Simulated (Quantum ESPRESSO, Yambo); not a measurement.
An input for Yambo 5.3.0 (AlN (honeycomb monolayer)):

```
HF_and_locXC
gw0
dyson
ppa
em1d
rim_cut
rim_w
RandQpts= 3000000
RandGvec= 100 RL
CUTGeo= "slab z"
RandGvecW= 9 RL
EXXRLvcs= 72 Ry
VXCRLvcs= 288 Ry
Chimod= "HARTREE"
% BndsRnXp
 1 | 77 |
%
NGsBlkXp= 9.5 Ry
% LongDrXp
 1 | 1 | 0 |
%
% GbndRnge
 1 | 77 |
%
DysSolver= "n"
ExtendOut
PPAPntXp= 27.21138 eV
% QPkrange
 19 | 19 | 3 | 6 |
 1 | 1 | 3 | 6 |
%
```

```sh
OMP_NUM_THREADS=1 mpirun -n 8 yambo -F gw2.in -J gw2 -C gw2 > gw2.log
```

The stored states that it reads are on a 12×12×1 mesh. The cell holds 2 atoms: 1 Al and 1 N. Cell: a = 3.127 Å, b = 3.127 Å, c = 14.000 Å, α = 90.0°, β = 90.0°, γ = 120.0°. Vacuum lies along c.

**Question.** Estimate wall time and host memory on 8 MPI ranks of Arm Neoverse V1, shared host.

It took 5.8 min; on shared hardware allow 2.9 min to 12 min. Peak host memory was 4.6 GiB.

The screening grows as filled bands × empty bands × pairs of k points, times the square of the screening basis for the matrix.

[Paths, hosts, dates, memory and timing lines, banners, echoed tables and standing remarks are left out of the program output.]

[Logs are printed without paths, hosts, clocks, repeated set-up lines and the standing remarks that a program may print on its own settings, such as how far it seeks lower states.]

[Runs of the session that timed out or met a known fault of the program may be left out.]

[Hosts, paths, dates, database ids (printed as entryN), source tags and the programs' standing remarks are cut or masked in the printed files.]

[This study's Quantum ESPRESSO runs used version 7.5.]
